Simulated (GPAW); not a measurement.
Computed results, one entry a study.

## STM contrast on 1T-TaSSe monolayer

The cell holds 3 atoms: 1 Se, 1 Ta and 1 S. Cell: a = 3.441 Å, b = 3.441 Å, c = 19.186 Å, α = 90.0°, β = 90.0°, γ = 120.0°. Vacuum lies along c.

```yaml
method: GPAW, PAW setups; slab in vacuum (and 1 further level or step)
program: GPAW 26.7.0
settings_of_one_run: mode pw, cutoff 400 eV, PBE, k mesh (9, 9), fermi-dirac smearing, smearing width 0.05 eV, nbands 160, dipole on, probe 5.8 Å, height 3 Å, vac 8 Å, STM (-2, -1, 1.5) V
cost: 3 runs, 5.3 min in all on 1 thread of Arm Neoverse V1, shared host (the runs of this entry)
notes: The images are of Tersoff-Hamann type: an s-wave tip, no tip-sample forces, heights closer than in a microscope. The relaxation of atoms and cell ran in a fully periodic cell without the dipole layer, so the atoms of this polar layer felt a small spurious field. The cell holds an odd number of electrons, so without spin polarisation it must come out metallic and without a moment, whatever its true state. The layer’s cell and atoms come from the relaxation; spin-orbit coupling and temperature are left out.
work_function_upper_and_lower_face: 5.111 and 4.733 eV
dipole_along_the_normal: -0.0214 e Å
corrugation_at_minus_2_v: 0.669 Å
corrugation_at_minus_1_v: 0.798 Å
corrugation_at_1p5_v: 0.292 Å
```

The corrugation at constant current is largest at -1 V, where the tip height varies by 0.80 Å over the cell. Negative sample bias images filled states, positive bias empty ones. The two faces differ by 0.38 eV, the step that the slab's dipole makes (e p/(ε0 A) gives 0.38 eV), so the dipole layer is needed.

[Logs are printed without paths, hosts, clocks, repeated set-up lines and the standing remarks that a program may print on its own settings, such as how far it seeks lower states.]

[Hosts, paths, dates, database ids (printed as entryN), source tags and the programs' standing remarks are cut or masked in the printed files.]
